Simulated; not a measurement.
# Calculated records

The stack of blue phosphorene under 1T-ZrO2, shifted by a third of the diagonal between two gates. The cell holds 5 atoms: 2 P, 2 O and 1 Zr. Its edges and angles: a = 3.236 Å, b = 3.236 Å, c = 42.666 Å, α = 90.0°, β = 90.0°, γ = 120.0°. Regions: layer 1: blue phosphorene, 2 atoms (2 P); layer 2: 1T-ZrO2, 3 atoms (2 O and 1 Zr). Vacuum lies along c. The calculation used plane-wave DFT, LDA, built-in PAW (and 2 further levels or steps), with cutoff 420 eV, 54×54×1 k-mesh, Fermi-Dirac occupations, smearing width 0.02585 eV, 2 layers, gates two, opposite, displacement field 0, PAW set soft 2, distance from the layer to a gate 6 Å in one of its runs. The gap with uncharged gates is 1.79 eV and the electrostatic distance between the gates is 11.1 Å. The geometric distance between the gates is 17.9 Å. The gap at 5.43 V/nm is 1.78 eV. It took 9 runs, 18 min in all on 4 threads of Arm Neoverse V1, shared host (the runs of this entry). The gap goes from 1.79 to 1.78 eV at 5.4 V/nm. The layers screen the field: the voltage is that of a vacuum gap 6.7 Å narrower than the real distance. The program's warnings: xc potential rough in thin density. Spin-orbit coupling is left out.

[Hosts, paths, dates, database ids (printed as entryN), source tags and the programs' standing remarks are cut or masked in the printed files.]

[Maps of the electrostatic potential energy from the program leave out the sawtooth potential of an applied field or a dipole correction, so their vacuum need not be flat; planar profiles and work functions include it.]
